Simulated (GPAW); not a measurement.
# Ba(100): dipole along the normal against field, fitted and tested on a withheld row

System: Ba(100), 8 Ba in the cell. Cell as run: a = 5.020, b = 5.020, c = 35.570 Å, angles 90.0, 90.0, 90.0°, 8 atoms. From the study “A 8-layer slab of Ba(100) in an electric field”.

Method: GPAW, PAW setups; slab in vacuum, relaxation; induced dipole against applied field (GPAW 26.7.0). Settings shared by all rows: cutoff 400 eV. The in-plane lattice was kept as typed, which isn't the functional's own and leaves some strain; spin-orbit coupling and temperature are left out.

Results; the value marked ? is withheld:

```
field (V/Å)  dipole along the normal (e·Å)
       -0.2                         -0.640
       -0.1                         -0.320
      -0.05                              ?
          0                          0.001
       0.05                          0.161
        0.1                          0.321
        0.2                          0.641
        0.3                          0.964
```

**Question.** Fit the rows given and predict the dipole along the normal at field = -0.05 V/Å.

**Law.** In a weak field the induced dipole is proportional to the field, so the points should lie on a straight line whose intercept is the permanent dipole. In symbols, p = c0 + c1 F, with dipole along the normal in e·Å.

**Fit.** Least squares on 7 rows: the means are 0.05 for F and 0.161143 for the value; the sums about the means are Sxx = 0.175 and Sxy = 0.56115. So c1 = Sxy/Sxx = 3.20657 and c0 = 0.161143 − c1 × 0.05 = 8.1429e-4.

```
field (V/Å)  computed      fit  computed − fit
       -0.2    -0.640  -0.6405          0.0005
       -0.1    -0.320  -0.3198         -0.0002
          0     0.001   0.0008          0.0002
       0.05     0.161   0.1611         -0.0001
        0.1     0.321   0.3215         -0.0005
        0.2     0.641   0.6421         -0.0011
        0.3     0.964   0.9628          0.0012
```

The slope, 3.21 e Å²/V, is the response of the cell; times 14.40 eV Å it is a polarisability volume α of 46.2 Å³. Over the cell's area of 25.2 Å², 4πα/A = 23 Å, which in a slab model is d (1 − 1/ε).

**Prediction.** At field = -0.05 V/Å the law predicts -0.1595 e·Å. The computed value is -0.159 e·Å, within one unit of its last digit of the prediction. The row lies between fitted rows, so this is an interpolation. The miss is of the size of the rounding of the printed values.

Measured cost of this study's runs, whether or not they are used above (GPAW, whole script, PBE, Ba, 8 atoms, k-mesh 6×6, cutoff 400 eV): 8 runs, 7.1 to 11 min each, on 1 thread of Intel Xeon 6975P-C (Granite Rapids), shared host.

[Logs are printed without paths, hosts, clocks, repeated set-up lines and the standing remarks that a program may print on its own settings, such as how far it seeks lower states.]

[Hosts, paths, dates, database ids (printed as entryN), source tags and the programs' standing remarks are cut or masked in the printed files.]
